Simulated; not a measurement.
Computed results, one entry a study.

## Slab bands of 2 layers of Pb on Ag(111)

The cell holds 10 atoms: 8 Ag and 2 Pb. Cell: a = 2.892 Å, b = 2.892 Å, c = 39.252 Å, α = 90.0°, β = 90.0°, γ = 60.0°. Vacuum lies along c.

```xyz
10
Lattice="2.8921 0.0000 0.0000 1.4460 2.5046 0.0000 0.0000 0.0000 39.2523" Properties=species:S:1:pos:R:3
Ag    0.0000    0.0000    9.1085
Ag    1.4460    0.8349   11.4145
Ag    2.8921    1.6697   13.7227
Ag    0.0000    0.0000   16.0841
Ag    1.4460    0.8349   18.4455
Ag    2.8921    1.6697   20.8068
Ag    0.0000    0.0000   23.1281
Ag    1.4460    0.8349   25.4542
Pb    2.8921    1.6697   28.1523
Pb    0.0000    0.0000   31.7087
```

- method: plane-wave DFT, PBEsol, built-in PAW (and 3 further levels or steps)
- program: unnamed code
- settings of one run: cutoff 420 eV, 18×18×1 k-mesh, Fermi-Dirac occupations, smearing width 0.05 eV, surface 2 layers of Pb on Ag(111), PAW set soft 2
- cost: 5 runs, 22 min in all on 4 threads of Intel Xeon Platinum 8375C at 2.90GHz (Ice Lake), shared host (the runs of this entry)
- notes: The program’s warnings: xc potential rough in thin density. In a stack or overlayer this thin such levels are confined to a layer and are no surface states in the usual sense. Levels are listed where the outer two layers of both faces together hold 0.3 more of the projected weight than an even spread would give them (0.9 at most); these levels are without spin-orbit coupling; free-electron-like surface states are only partly caught by such projections, and levels that are merely confined by the slab can pass too. The in-plane lattice is held at a typed value, so part of the relaxation answers the strain against the functional’s own lattice constant. Image-potential states are missing at this level, since the potential falls off too fast in the vacuum.
- work function, upper face: 3.99 eV
- work function, lower face: 4.53 eV
- largest split over 2k that stays linear in k: 0.0650 eV Å
- level with weight on the outer layers nearest the Fermi level at K: -1.46 eV
- level with weight on the outer layers nearest the Fermi level at M: -0.365 eV

7 levels at the symmetry points, from 3 eV under the Fermi level to 2.0 eV over it, pass the bound for weight on the outer layers; the nearest lies at -0.36 eV at M. Atoms moved by up to 1.5 Å in the relaxation, so the end structure is to be read from its coordinates and not from the name.

[Logs are printed without paths, hosts, clocks, repeated set-up lines and the standing remarks that a program may print on its own settings, such as how far it seeks lower states.]

[Hosts, paths, dates, database ids (printed as entryN), source tags and the programs' standing remarks are cut or masked in the printed files.]

[Maps of the electrostatic potential energy from the program leave out the sawtooth potential of an applied field or a dipole correction, so their vacuum need not be flat; planar profiles and work functions include it.]
